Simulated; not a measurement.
# H2O on Al(110), shortbridge start, 2x2 cell: photoemission fingerprints, part 2 of 5

Aim: how the adsorbate changes the work function, the valence spectrum and the core levels in H2O on Al(110), shortbridge start, 2x2 cell.

DFT, PBE, plane-wave PAW, default files, scalar-relativistic.

So far: The starting structure; The clean face.

## Step 2: The clean face (continued)

The planar mean, electrostatic potential oscillates, so the rows of the table below give means over windows of 0.5 Å about each position, cut where the curve ends. Its maxima inside the range that stand out by 2 % of the span (Å: eV): 8.92: -4.24, 10.36: -4.28, 11.80: -4.38. Its minima: 8.20: -5.26, 9.64: -5.28, 11.08: -5.35, 12.51: -5.78.

From the Fermi level. Table of planar mean, electrostatic potential by z; means over each step:

z (Å), planar mean, electrostatic potential (eV) and a bar from the least value:
```
      0.0       3.94 ##############################
      0.5       3.94 ##############################
      1.0       3.94 ##############################
      1.5       3.94 ##############################
      2.0       3.94 ##############################
      2.5       3.94 ##############################
      3.0       3.94 ##############################
      3.5       3.94 ##############################
      4.0       3.93 ##############################
      4.5       3.91 ##############################
      5.0       3.86 ##############################
      5.5       3.67 #############################
      6.0       3.02 ###########################
      6.5       1.09 #####################
      7.0      -2.34 ##########
      7.5      -3.79 ######
      8.0      -4.88 ##
      8.5      -4.82 ##
      9.0      -4.36 ####
      9.5      -5.04 ##
     10.0      -4.74 ###
     10.5      -4.46 ###
     11.0      -5.16 #
     11.5      -4.66 ###
     12.0      -4.77 ##
     12.5      -5.55 
     13.0      -4.29 ####
     13.5      -2.93 ########
     14.0       0.14 ##################
     14.5       2.72 ##########################
     15.0       3.57 #############################
     15.5       3.84 ##############################
     16.0       3.92 ##############################
     16.5       3.94 ##############################
     17.0       3.95 ##############################
     17.5       3.95 ##############################
     18.0       3.95 ##############################
     18.5       3.95 ##############################
     19.0       3.95 ##############################
     19.5       3.95 ##############################
     20.0       3.95 ##############################
     20.5       3.95 ##############################
```

Recipe: projected DOS times atomic cross section and asymmetry factor (linear light, 0° from the polarisation), occupied states only, Fermi edge at 77 K, a Lorentzian width of 0.05 eV growing by 0.03 eV per eV of binding energy, and a resolution of 0.15 eV. Each atom is damped by exp[−depth/(λ cos θ)], θ = 0° from the normal, λ from the universal curve. Curves are cut 10 eV under the photon energy, above any shell that the free atom's threshold puts out of reach, or at the lower edge of the window: 11.2 eV at 21.2 eV, 12.4 eV at 150 eV, 12.4 eV at 900 eV, 12.4 eV at 1486.7 eV and 12.4 eV at 5414.7 eV. Matrix elements of the solid and inelastic losses aren't modelled, nor non-dipole terms, which matter above 3 keV.

How the area divides among the shells (%):

```tsv
shell	21.2 eV	150 eV	900 eV	1486.7 eV	5414.7 eV
Al 3s	81.9	47.7	79.9	87.5	97.0
Al 3p	18.1	52.3	20.1	12.5	3.0
```

The DOS is smeared over a finite mesh, so a small value at the Fermi level depends on both. At the Fermi level the DOS is 1.19 states/eV a cell, and on the broadened curves Al 3p holds 66 % of the total there.

## Step 3: Relaxation

System of this step: Al20H2O. The cell holds 23 atoms: 2 H, 1 O and 20 Al. Its edges and angles: a = 8.080 Å, b = 5.713 Å, c = 22.713 Å, α = 90.0°, β = 90.0°, γ = 90.0°. It derives from Al. How the cell was made: adsorbate; added: H2O; site: shortbridge; coverage 0.25 monolayer; cell: 2x2; on one face. Regions: ad, 3 atoms (2 H and 1 O); L1, 4 atoms (4 Al); L2, 4 atoms (4 Al); L3, 4 atoms (4 Al); rest, 8 atoms (8 Al). Vacuum lies along c.

Levels and vacuum steps follow bond lengths, so the atoms are relaxed first. 12 atoms are held to stand for the bulk. A dipole correction cancels the field between unlike faces.

The input, input.yaml:

```yaml
crystal:
  lattice:
    - [8.08, 0.0, 0.0]
    - [0.0, 5.713422792, 0.0]
    - [0.0, 0.0, 22.713422792]
  atoms:
    - { symbol: H, position: [0.096514022, 0.337513215, 0.669798776] }
    - { symbol: H, position: [0.907968786, 0.337513215, 0.669798776] }
    - { symbol: O, position: [0.001912236, 0.25, 0.658792069] }
    - { symbol: Al, position: [0.0, 0.0, 0.581745117] }
    - { symbol: Al, position: [0.5, 0.0, 0.581745117] }
    - { symbol: Al, position: [0.0, 0.5, 0.581745117] }
    - { symbol: Al, position: [0.5, 0.5, 0.581745117] }
    - { symbol: Al, position: [0.25, 0.25, 0.518859143] }
    - { symbol: Al, position: [0.75, 0.25, 0.518859143] }
    - { symbol: Al, position: [0.25, 0.75, 0.518859143] }
    - { symbol: Al, position: [0.75, 0.75, 0.518859143] }
    - { symbol: Al, position: [0.0, 0.0, 0.45597317] }
    - { symbol: Al, position: [0.5, 0.0, 0.45597317] }
    - { symbol: Al, position: [0.0, 0.5, 0.45597317] }
    - { symbol: Al, position: [0.5, 0.5, 0.45597317] }
    - { symbol: Al, position: [0.25, 0.25, 0.393087197] }
    - { symbol: Al, position: [0.75, 0.25, 0.393087197] }
    - { symbol: Al, position: [0.25, 0.75, 0.393087197] }
    - { symbol: Al, position: [0.75, 0.75, 0.393087197] }
    - { symbol: Al, position: [0.0, 0.0, 0.330201224] }
    - { symbol: Al, position: [0.5, 0.0, 0.330201224] }
    - { symbol: Al, position: [0.0, 0.5, 0.330201224] }
    - { symbol: Al, position: [0.5, 0.5, 0.330201224] }
kpoints:
  mp_grid: { grid: [4, 6, 1] }
scf:
  occupations: { method: fermi_dirac, width: 0.05 }
  n_extra_bands: 17
hamiltonian:
  xc: pbe
  pseudopotentials: { kind: paw }
output:
  forces: true
  write_potential: true
  volumetric_format: []
efield:
  axis: 3
  dipole_correction: true
relax:
  f_tol: 0.03
  max_steps: 45
  constraints: [{ sites: [11, 12, 13, 14, 15, 16, 17, 18, 19, 20, 21, 22] }]
```

Run with:

```bash
$ dft run input.yaml --threads 4 --pin off --max-ram 12288MiB --backend cpu --events-out ev --progress --plain --runs-dir out
```

Numbers of over 12 decimals in the logs are rounded to 6 here.

Output:

```text
[...]
Crystal: 23 atoms, lattice volume = 1048.553 Å³
Basis set: ecut = 420 eV, 20651 PW (Γ), exchange–correlation on 120×80×320 points (8 copies of the dense FFT grid, shifted against one another)
Bands: 51, of which v1, the nominal top of the filled ones, is band 34 counted from 1 (33 counted from 0)
Symmetry: 1 space group operations
[...]
k-points: 14 of 24 (time reversal used)
[...]
SCF iter   1: F=—  HF=-11342.993917 eV  |F-HF|=—  |Δ(HF+E_count)|=         —  Δρ=2.08e-3  dr2=1.89e-1  ethr=1.77e-3  p=0.223 e·Å  D=3.84e-2 V/Å  ΔV_dip=-0.87 eV  dr2_dipole=1.79e-3  V_vac-E_F(+/−)=3.16/4.04 eV  ⟨swp⟩=11.5  Hψ=4596  notcnv=0  defer=6
[...]
SCF iter   6: F=-11342.970797 eV  HF=-11342.970797 eV  |F-HF|=1.57e-7  |Δ(HF+E_count)|=   4.34e-6  Δρ=6.38e-6  dr2=1.08e-6  ethr=1.48e-8  p=0.260 e·Å  D=4.49e-2 V/Å  ΔV_dip=-1.02 eV  dr2_dipole=8.86e-8  V_vac-E_F(+/−)=3.00/4.02 eV  ⟨swp⟩=11.7  Hψ=6441  notcnv=0
SCF 1 converged in 6 iterations: F = -11342.970797 eV  dr2 = 1.08e-6
[...]
relax step   1: F+E_penalty+E_count = -11342.97079701 eV  Δ(F+E_penalty+E_count) = +0.000e0 eV  max|allowed force component| = 2.019e0 eV/Å  Δτ_max = 0.0000 Å  (6 SCF iters, dr2 threshold 2.25e-5 eV, accepted)
[...]
SCF iter   5: F=-11343.432929 eV  HF=-11343.432922 eV  |F-HF|=7.01e-6  |Δ(HF+E_count)|=   3.38e-5  Δρ=2.57e-5  dr2=8.48e-6  ethr=1.47e-7  p=0.300 e·Å  D=5.17e-2 V/Å  ΔV_dip=-1.18 eV  dr2_dipole=5.58e-8  V_vac-E_F(+/−)=2.82/4.00 eV  ⟨swp⟩=13.1  Hψ=6952  notcnv=0
SCF 2 converged in 5 iterations: F = -11343.432929 eV  dr2 = 8.48e-6
[...]
relax step   2: F+E_penalty+E_count = -11343.43292865 eV  Δ(F+E_penalty+E_count) = -4.621e-1 eV  max|allowed force component| = 9.482e-1 eV/Å  Δτ_max = 0.1931 Å  (5 SCF iters, dr2 threshold 1.00e-4 eV, accepted)
SCF iter   1: F=—  HF=-11343.570103 eV  |F-HF|=—  |Δ(HF+E_count)|=         —  Δρ=6.52e-3  dr2=1.64e-1  ethr=2.07e-3  p=0.300 e·Å  D=5.17e-2 V/Å  ΔV_dip=-1.18 eV  dr2_dipole=9.76e-3  V_vac-E_F(+/−)=2.83/4.00 eV  ⟨swp⟩=4.8  Hψ=2503  notcnv=0  defer=22
[...]
SCF iter   5: F=-11343.570988 eV  HF=-11343.570991 eV  |F-HF|=2.10e-6  |Δ(HF+E_count)|=   8.55e-5  Δρ=2.75e-5  dr2=1.03e-5  ethr=8.26e-8  p=0.322 e·Å  D=5.55e-2 V/Å  ΔV_dip=-1.26 eV  dr2_dipole=7.59e-7  V_vac-E_F(+/−)=2.73/3.99 eV  ⟨swp⟩=13.1  Hψ=7053  notcnv=0
SCF 3 converged in 5 iterations: F = -11343.570988 eV  dr2 = 1.03e-5
[...]
relax step   3: F+E_penalty+E_count = -11343.57098844 eV  Δ(F+E_penalty+E_count) = -1.381e-1 eV  max|allowed force component| = 9.169e-1 eV/Å  Δτ_max = 0.1968 Å  (5 SCF iters, dr2 threshold 5.62e-5 eV, accepted)
[... from here on, the SCF cycles and remarks between the steps are left out ...]
relax step   4: F+E_penalty+E_count = -11343.68162545 eV  Δ(F+E_penalty+E_count) = -1.106e-1 eV  max|allowed force component| = 4.657e-1 eV/Å  Δτ_max = 0.1972 Å  (5 SCF iters, dr2 threshold 1.00e-4 eV, accepted)
relax step   5: F+E_penalty+E_count = -11343.75547950 eV  Δ(F+E_penalty+E_count) = -7.385e-2 eV  max|allowed force component| = 3.739e-1 eV/Å  Δτ_max = 0.2000 Å  (5 SCF iters, dr2 threshold 5.59e-5 eV, accepted)
relax step   6: F+E_penalty+E_count = -11343.79943082 eV  Δ(F+E_penalty+E_count) = -4.395e-2 eV  max|allowed force component| = 3.401e-1 eV/Å  Δτ_max = 0.1938 Å  (5 SCF iters, dr2 threshold 3.61e-5 eV, accepted)
relax step   7: F+E_penalty+E_count = -11343.81961814 eV  Δ(F+E_penalty+E_count) = -2.019e-2 eV  max|allowed force component| = 8.071e-1 eV/Å  Δτ_max = 0.1941 Å  (5 SCF iters, dr2 threshold 7.46e-5 eV, accepted)
relax step   8: F+E_penalty+E_count = -11343.84927488 eV  Δ(F+E_penalty+E_count) = -2.966e-2 eV  max|allowed force component| = 5.659e-2 eV/Å  Δτ_max = 0.2000 Å  (6 SCF iters, dr2 threshold 1.00e-4 eV, accepted)
relax step   9: F+E_penalty+E_count = -11343.84927592 eV  Δ(F+E_penalty+E_count) = -1.043e-6 eV  max|allowed force component| = 5.696e-2 eV/Å  Δτ_max = 0.0000 Å  (4 SCF iters, accepted)
relax step  10: F+E_penalty+E_count = -11343.85649925 eV  Δ(F+E_penalty+E_count) = -7.223e-3 eV  max|allowed force component| = 9.411e-2 eV/Å  Δτ_max = 0.1776 Å  (7 SCF iters, accepted)
relax step  11: F+E_penalty+E_count = -11343.86311120 eV  Δ(F+E_penalty+E_count) = -6.612e-3 eV  max|allowed force component| = 2.255e-2 eV/Å  Δτ_max = 0.1439 Å  (6 SCF iters, dr2 threshold 8.86e-6 eV, accepted)
relax step  12: F+E_penalty+E_count = -11343.86311174 eV  Δ(F+E_penalty+E_count) = -5.429e-7 eV  max|allowed force component| = 2.327e-2 eV/Å  Δτ_max = 0.0000 Å  (4 SCF iters, accepted)
relax step  13: F+E_penalty+E_count = -11343.87157245 eV  Δ(F+E_penalty+E_count) = -8.461e-3 eV  max|allowed force component| = 5.672e-2 eV/Å  Δτ_max = 0.1953 Å  (7 SCF iters, accepted)
relax step  14: F+E_penalty+E_count = -11343.88187183 eV  Δ(F+E_penalty+E_count) = -1.030e-2 eV  max|allowed force component| = 1.501e-1 eV/Å  Δτ_max = 0.1950 Å  (6 SCF iters, dr2 threshold 3.22e-6 eV, accepted)
relax step  15: F+E_penalty+E_count = -11343.89524702 eV  Δ(F+E_penalty+E_count) = -1.338e-2 eV  max|allowed force component| = 8.775e-2 eV/Å  Δτ_max = 0.1989 Å  (6 SCF iters, dr2 threshold 2.25e-5 eV, accepted)
relax step  16: F+E_penalty+E_count = -11343.91028750 eV  Δ(F+E_penalty+E_count) = -1.504e-2 eV  max|allowed force component| = 2.279e-1 eV/Å  Δτ_max = 0.1949 Å  (6 SCF iters, dr2 threshold 2.63e-6 eV, accepted)
relax step  17: F+E_penalty+E_count = -11343.92972492 eV  Δ(F+E_penalty+E_count) = -1.944e-2 eV  max|allowed force component| = 2.967e-1 eV/Å  Δτ_max = 0.1945 Å  (6 SCF iters, dr2 threshold 1.78e-5 eV, accepted)
relax step  18: F+E_penalty+E_count = -11343.95168263 eV  Δ(F+E_penalty+E_count) = -2.196e-2 eV  max|allowed force component| = 1.569e-1 eV/Å  Δτ_max = 0.1926 Å  (6 SCF iters, dr2 threshold 8.81e-5 eV, accepted)
relax step  19: F+E_penalty+E_count = -11343.98420222 eV  Δ(F+E_penalty+E_count) = -3.252e-2 eV  max|allowed force component| = 9.786e-2 eV/Å  Δτ_max = 0.1957 Å  (6 SCF iters, dr2 threshold 6.89e-6 eV, accepted)
relax step  20: F+E_penalty+E_count = -11344.01065362 eV  Δ(F+E_penalty+E_count) = -2.645e-2 eV  max|allowed force component| = 1.397e-1 eV/Å  Δτ_max = 0.1942 Å  (6 SCF iters, dr2 threshold 2.68e-6 eV, accepted)
relax step  21: F+E_penalty+E_count = -11344.02134475 eV  Δ(F+E_penalty+E_count) = -1.069e-2 eV  max|allowed force component| = 1.830e-1 eV/Å  Δτ_max = 0.1944 Å  (6 SCF iters, dr2 threshold 7.59e-6 eV, accepted)
[...]
relax step  25: F+E_penalty+E_count = -11344.03773900 eV  Δ(F+E_penalty+E_count) = -6.068e-3 eV  max|allowed force component| = 5.382e-2 eV/Å  Δτ_max = 0.0993 Å  (7 SCF iters, accepted)
relax step  26: F+E_penalty+E_count = -11344.04460443 eV  Δ(F+E_penalty+E_count) = -6.865e-3 eV  max|allowed force component| = 1.474e-1 eV/Å  Δτ_max = 0.0997 Å  (7 SCF iters, accepted)
relax step  27: F+E_penalty+E_count = -11344.05457456 eV  Δ(F+E_penalty+E_count) = -9.970e-3 eV  max|allowed force component| = 2.410e-1 eV/Å  Δτ_max = 0.1463 Å  (5 SCF iters, dr2 threshold 5.43e-6 eV, accepted)
relax step  28: F+E_penalty+E_count = -11344.06473105 eV  Δ(F+E_penalty+E_count) = -1.016e-2 eV  max|allowed force component| = 4.920e-1 eV/Å  Δτ_max = 0.1936 Å  (5 SCF iters, dr2 threshold 5.81e-5 eV, accepted)
relax step  29: F+E_penalty+E_count = -11344.08058610 eV  Δ(F+E_penalty+E_count) = -1.586e-2 eV  max|allowed force component| = 2.965e-1 eV/Å  Δτ_max = 0.2000 Å  (5 SCF iters, dr2 threshold 1.00e-4 eV, accepted)
relax step  30: F+E_penalty+E_count = -11344.09775902 eV  Δ(F+E_penalty+E_count) = -1.717e-2 eV  max|allowed force component| = 2.309e-1 eV/Å  Δτ_max = 0.1940 Å  (5 SCF iters, dr2 threshold 3.19e-5 eV, accepted)
relax step  31: F+E_penalty+E_count = -11344.11201679 eV  Δ(F+E_penalty+E_count) = -1.426e-2 eV  max|allowed force component| = 2.015e-1 eV/Å  Δτ_max = 0.1949 Å  (5 SCF iters, dr2 threshold 1.94e-5 eV, accepted)
relax step  32: F+E_penalty+E_count = -11344.12357091 eV  Δ(F+E_penalty+E_count) = -1.155e-2 eV  max|allowed force component| = 1.289e-1 eV/Å  Δτ_max = 0.1911 Å  (5 SCF iters, dr2 threshold 2.46e-5 eV, accepted)
relax step  33: F+E_penalty+E_count = -11344.13285915 eV  Δ(F+E_penalty+E_count) = -9.288e-3 eV  max|allowed force component| = 1.340e-1 eV/Å  Δτ_max = 0.1928 Å  (6 SCF iters, dr2 threshold 6.80e-6 eV, accepted)
relax step  34: F+E_penalty+E_count = -11344.13681506 eV  Δ(F+E_penalty+E_count) = -3.956e-3 eV  max|allowed force component| = 1.590e-1 eV/Å  Δτ_max = 0.1929 Å  (6 SCF iters, dr2 threshold 7.34e-6 eV, accepted)
relax step  35: F+E_penalty+E_count = -11344.13768090 eV  Δ(F+E_penalty+E_count) = -8.658e-4 eV  max|allowed force component| = 1.251e-1 eV/Å  Δτ_max = 0.0890 Å  (5 SCF iters, dr2 threshold 2.53e-5 eV, accepted)
relax step  36: F+E_penalty+E_count = -11344.13741748 eV  Δ(F+E_penalty+E_count) = +2.634e-4 eV  max|allowed force component| = 9.229e-2 eV/Å  Δτ_max = 0.1461 Å  (5 SCF iters, dr2 threshold 9.71e-6 eV, rejected (line search))
relax step  37: F+E_penalty+E_count = -11344.13866812 eV  Δ(F+E_penalty+E_count) = -9.872e-4 eV  max|allowed force component| = 8.825e-2 eV/Å  Δτ_max = 0.0714 Å  (7 SCF iters, accepted)
relax step  38: F+E_penalty+E_count = -11344.13881015 eV  Δ(F+E_penalty+E_count) = -1.420e-4 eV  max|allowed force component| = 1.174e-2 eV/Å  Δτ_max = 0.0052 Å  (4 SCF iters, dr2 threshold 3.87e-6 eV, accepted)
[...]
SCF iter   3: F=-11344.138810 eV  HF=-11344.138810 eV  |F-HF|=4.24e-9  |Δ(HF+E_count)|=   2.17e-8  Δρ=1.05e-6  dr2=1.15e-8  ethr=1.47e-10  p=0.138 e·Å  D=2.39e-2 V/Å  ΔV_dip=-0.54 eV  dr2_dipole=1.35e-10  V_vac-E_F(+/−)=3.46/4.00 eV  ⟨swp⟩=8.9  Hψ=5296  notcnv=0
SCF 39 converged in 3 iterations: F = -11344.138810 eV  dr2 = 1.15e-8
relax step  39: F+E_penalty+E_count = -11344.13881026 eV  Δ(F+E_penalty+E_count) = -1.104e-7 eV  max|allowed force component| = 1.182e-2 eV/Å  Δτ_max = 0.0000 Å  (3 SCF iters, accepted)
NSCF: frozen V_eff on 14 k-points
the band table was solved once a step of the walk had ended and its energy, with any forces and stress, was formed, with the checks that follow a solve (5063 applications of the Hamiltonian). They found nothing against the state; the energy, forces and stress were not computed again (output.eigenvalues in the input reference)
[...]
SCF converged after 3 iterations
Free energy (F): -11344.138810 eV
[...]
Internal energy: -11344.090444 eV  (E = F + TS)
E sigma→0 (E₀):  -11344.114627 eV
Entropy (-TS):   -0.048366 eV (-2.103 meV/atom)
Fermi energy:    0.165887 eV
Dipole field:    D = 0.023900 V/Å  (p = 0.138490 e·Å, saw-weighted, corrected)
Work function:   Φ+ = 3.4584 eV   Φ− = 4.0012 eV
[...]
--- Forces (eV/Å), atoms counted from 1 ---
  atom   1  H      0.00600824     0.00247602    -0.00072780
  atom   2  H      0.00629270     0.00286986     0.00115919
  atom   3  O     -0.01182258    -0.00592274     0.00146736
  atom   4  Al    -0.00013639    -0.00098505    -0.00329683
  atom   5  Al    -0.00014689    -0.00011552    -0.00047870
  atom   6  Al     0.00095840     0.00148341     0.00011351
  atom   7  Al     0.00038872    -0.00015326    -0.00048198
  atom   8  Al    -0.00008283    -0.00053640     0.00029064
  atom   9  Al    -0.00082636     0.00003842    -0.00025476
  atom  10  Al    -0.00043311    -0.00006425     0.00033478
  atom  11  Al    -0.00040258    -0.00058931     0.00021581
  atom  12  Al    -0.04674625    -0.00045603    -0.11287764
  atom  13  Al     0.05485214     0.00431833    -0.08232088
  atom  14  Al    -0.01968518     0.00363653    -0.15252832
  atom  15  Al     0.08705820    -0.00409247    -0.10036359
  atom  16  Al     0.02147816    -0.00071259    -0.12956621
  atom  17  Al    -0.04747532     0.00556844    -0.08759605
  atom  18  Al     0.01832349     0.00485232    -0.12813514
  atom  19  Al    -0.04344845    -0.01191608    -0.08681837
  atom  20  Al    -0.00241802    -0.00395071     0.22403333
  atom  21  Al    -0.01365825     0.00856118     0.22884381
  atom  22  Al     0.02032376     0.00528405     0.26522159
  atom  23  Al    -0.02838585    -0.00948497     0.16374736
  max |Σ_I F_I| component: 1.09e-4 eV/Å
--- Band table (eV; the first three rows and the last of 14) ---
  k-point 0: bands = [... 30 lower, -0.8614, -0.6776, -0.6012, -0.5905, 0.0881, 0.5497, 0.7362, 0.8508, ... 13 higher]
  k-point 1: bands = [... 30 lower, -0.5605, -0.5119, -0.3281, -0.1895, -0.1088, -0.0705, 0.2234, 0.6352, ... 13 higher]
  k-point 2: bands = [... 30 lower, -0.3980, -0.2650, -0.2189, -0.1877, -0.0064, 0.5584, 1.0044, 1.1247, ... 13 higher]
  k-point 13: bands = [... 30 lower, -0.4015, -0.2739, 0.0163, 0.0263, 0.0841, 0.1007, 1.2779, 1.2953, ... 13 higher]
--- Relaxed structure (39 steps of the walk, 37 accepted, 0 SCFs on fresh bases) ---
  F+E_penalty+E_count = -11344.13881026 eV   max|allowed force component| = 1.182e-2 eV/Å
  atoms:
    - { symbol: H, position: [0.223751, -0.074982, 0.661298] }
    - { symbol: H, position: [1.147387, 0.173816, 0.670641] }
    - { symbol: O, position: [0.117019, 0.0082343, 0.665520] }
    - { symbol: Al, position: [0.00931401, -0.00234997, 0.581241] }
    - { symbol: Al, position: [0.501455, 3.147074793078411e-5, 0.579394] }
    - { symbol: Al, position: [0.00428351, 0.500653, 0.577189] }
    - { symbol: Al, position: [0.497037, 0.499712, 0.578447] }
    - { symbol: Al, position: [0.250736, 0.249845, 0.518620] }
    - { symbol: Al, position: [0.753080, 0.246963, 0.521703] }
    - { symbol: Al, position: [0.250921, 0.751289, 0.518800] }
    - { symbol: Al, position: [0.752366, 0.751204, 0.521630] }
    - { symbol: Al, position: [0.0, 0.0, 0.455973] }
    - { symbol: Al, position: [0.500000, 0.0, 0.455973] }
    - { symbol: Al, position: [0.0, 0.500000, 0.455973] }
    - { symbol: Al, position: [0.500000, 0.500000, 0.455973] }
    - { symbol: Al, position: [0.250000, 0.250000, 0.393087] }
    - { symbol: Al, position: [0.75, 0.250000, 0.393087] }
    - { symbol: Al, position: [0.250000, 0.75, 0.393087] }
    - { symbol: Al, position: [0.75, 0.75, 0.393087] }
    - { symbol: Al, position: [0.0, 0.0, 0.330201] }
    - { symbol: Al, position: [0.500000, 0.0, 0.330201] }
    - { symbol: Al, position: [0.0, 0.500000, 0.330201] }
    - { symbol: Al, position: [0.500000, 0.500000, 0.330201] }
```

It took 5.1 min on 4 threads of Intel Xeon Platinum 8559C (Emerald Rapids), shared host; peak memory 1.8 GiB.

The steps of the relaxation (22 of 39):

```tsv
step	energy less that of the first step (eV)	largest force component (eV/Å)
1	0.0000	2.0194
3	-0.6002	0.9169
5	-0.7847	0.3739
6	-0.8286	0.3401
8	-0.8785	0.0566
10	-0.8857	0.0941
12	-0.8923	0.0233
14	-0.9111	0.1501
15	-0.9245	0.0878
17	-0.9589	0.2967
19	-1.0134	0.0979
21	-1.0505	0.1830
23	-1.0609	0.1077
25	-1.0669	0.0538
26	-1.0738	0.1474
28	-1.0939	0.4920
30	-1.1270	0.2309
32	-1.1528	0.1289
34	-1.1660	0.1590
35	-1.1669	0.1251
37	-1.1679	0.0882
39	-1.1680	0.0118
```

Relaxation steps 24, 36 were tried and not accepted.

The atoms that moved most (Å):

```tsv
atom	dx	dy	dz	length
H1	1.028	-2.357	-0.193	2.578
H2	1.934	-0.935	0.019	2.149
O3	0.930	-1.381	0.153	1.672
Al6	0.035	0.004	-0.103	0.109
Al7	-0.024	-0.002	-0.075	0.079
Al4	0.075	-0.013	-0.011	0.077
Al9	0.025	-0.017	0.065	0.071
Al11	0.019	0.007	0.063	0.066
```

This step gave:

- free energy: -11344.1388 eV
- energy at zero smearing: -11344.1146 eV
- smearing term TS: 0.04837 eV
- Fermi energy: 0.1659 eV
- symmetry operations: 1
- work function, upper face: 3.458 eV
- work function, lower face: 4.001 eV

The relaxation ends 51 meV an atom lower, with a largest force component of 0.012 eV/Å on the free atoms. Between step 2 and this run (23 atoms) the value for the work function, upper face moves from 3.95 eV to 3.46 eV (-12 %).

(Continued in part 3 of 5.)

[Logs are printed without paths, hosts, clocks, repeated set-up lines and the standing remarks that a program may print on its own settings, such as how far it seeks lower states.]

[Hosts, paths, dates, database ids (printed as entryN), source tags and the programs' standing remarks are cut or masked in the printed files.]

[Maps of the electrostatic potential energy from the program leave out the sawtooth potential of an applied field or a dipole correction, so their vacuum need not be flat; work functions include it.]
